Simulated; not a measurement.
A series of runs on In2S3 (alpha (ferroelectric) quintuple layer).

The cell holds 5 atoms: 3 S and 2 In. Cell: a = 3.928 Å, b = 3.928 Å, c = 36.000 Å, α = 90.0°, β = 90.0°, γ = 120.0°. Vacuum lies along c.

```xyz
5
Lattice="3.9281 0.0000 0.0000 -1.9640 3.4018 0.0000 0.0000 0.0000 36.0000" Properties=species:S:1:pos:R:3
S     0.0000    0.0000   21.1940
In    0.0000    2.2679   20.0487
S     0.0000    2.2679   17.6384
In    1.9640    1.1339   16.0113
S     0.0000    0.0000   14.8060
```

The structure was relaxed with PBE. The runs that relaxed it are not among those shown. PAW set soft_2, made with PBE.

G0W0 on PBE, 6×6×1 mesh, default PAW files, bands and screening cutoff raised together. Program: an electronic-structure code.

```csv
run,1000 / bands,G0W0 gap (eV)
"1073 bands, 97.5 eV",0.932,2.353
"594 bands, 65 eV",1.684,2.320
"116 bands, 19.5 eV",8.621,2.379
```

Fit the values against 1000 / bands by a straight line and predict the withheld run, 288 bands, 39 eV (1000 / bands = 3.472). How good is the prediction?

Least squares: the means are x = 3.745 and y = 2.351 eV; Σ(x − x̄)(y − ȳ) = 0.1927 and Σ(x − x̄)² = 35.94, so the slope is 0.005363.

G0W0: 2.331 +0.00536 x eV, with an r.m.s. residual of 0.016 eV. It predicts 2.349 eV; the run gave 2.292 eV, a miss of −0.057 eV, 66 % of the range of the series. The form is too simple for this series.

With all rows in place the slope between neighbours lies between -0.04503 and +0.01689, so the series is no line and its intercept is not to be trusted.

Limits: not at the basis limit; coarse mesh for a sheet; no spin-orbit coupling.

[Paths, hosts, dates, memory and timing lines, banners, echoed tables and standing remarks are left out of the program output.]

Wall times in the study that this comes from, which may hold more runs than are used here (G0W0, PBE, In2S3, 5 atoms, k-mesh 6×6×1, cutoff 420 eV, contour deformation), all on 8 threads of Intel Xeon 6975P-C (Granite Rapids), shared host:

| empty bands | screening cutoff | wall time |
| --- | --- | --- |
| 572 | 65 eV | 2.8 min |
| 94 | 19.5 eV | 17 s |
| 266 | 39 eV | 74 s |
| 1051 | 97.5 eV | 14 min |

[Logs are printed without paths, hosts, clocks, repeated set-up lines and the standing remarks that a program may print on its own settings, such as how far it seeks lower states.]

[Runs of the session that timed out or met a known fault of the program may be left out.]

[Cells called generated may have been cut or substituted from an entry of the Crystallography Open Database or the Materials Project.]

[Hosts, paths, dates, database ids (printed as entryN), source tags and the programs' standing remarks are cut or masked in the printed files.]
